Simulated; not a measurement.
# Calculated records

```json
{"subject": "Convergence of a linear-scaling basis for bare Al-Cu alloy nanowire along [110] (26 atoms)", "lattice_ang": [[17.1, 0.0, 0.0], [0.0, 14.7276, 0.0], [0.0, 0.0, 5.1624]], "atoms": [["Cu", 0.3679, 0.3241, 0.2254], ["Cu", 0.4415, 0.4437, 0.4774], ["Al", 0.3597, 0.3201, 0.7288], ["Cu", 0.4419, 0.4427, 0.9732], ["Cu", 0.3202, 0.487, 0.2201], ["Cu", 0.4346, 0.5982, 0.2298], ["Cu", 0.3145, 0.4861, 0.7201], ["Al", 0.4324, 0.5986, 0.7276], ["Al", 0.3013, 0.6435, 0.9721], ["Cu", 0.3053, 0.6363, 0.4666], ["Cu", 0.4912, 0.271, 0.9737], ["Al", 0.566, 0.3926, 0.2289], ["Cu", 0.4851, 0.2722, 0.4818], ["Cu", 0.5658, 0.3938, 0.7283], ["Al", 0.5644, 0.5544, 0.9801], ["Al", 0.5604, 0.7185, 0.2395], ["Al", 0.568, 0.5515, 0.4826], ["Al", 0.5627, 0.7217, 0.7373], ["Cu", 0.4258, 0.7508, 0.9904], ["Al", 0.4168, 0.7592, 0.4864], ["Al", 0.6551, 0.2739, 0.9756], ["Al", 0.6368, 0.2552, 0.4799], ["Cu", 0.691, 0.4519, 0.9725], ["Al", 0.7006, 0.4368, 0.4762], ["Cu", 0.6916, 0.605, 0.2248], ["Al", 0.6997, 0.6113, 0.7239]], "method": "Kohn-Sham DFT, PBE, PAW (set soft_2), plane waves (and 3 further levels or steps)", "program": "unnamed code", "settings_of_one_run": "cutoff 420 eV, 1×1×4 k-mesh, Methfessel-Paxton occupations, smearing width 0.15 eV, threads 4, repeats 1×1×1", "cost": "10 runs, 25 min in all on 4 threads of AMD EPYC 7R43, shared host (the runs of this entry)", "notes": "The program’s warnings: xc potential rough in thin density. 4 levels are partly filled, by over 2 % (on the run’s k-points), as in a metal. The host structure and its lattice constant were typed by rule, without a check against the phase diagram. Beside vacuum, support functions can miss their usual error bounds without a warning.", "results": {"free_energy_per_atom": "-3580.9857 eV/atom", "r_m_s_force_component": "0.2238 eV/Å", "wall_time_of_the_10_dft_runs": "25 min"}}
```

[Logs are printed without paths, hosts, clocks, repeated set-up lines and the standing remarks that a program may print on its own settings, such as how far it seeks lower states.]

[Hosts, paths, dates, database ids (printed as entryN), source tags and the programs' standing remarks are cut or masked in the printed files.]
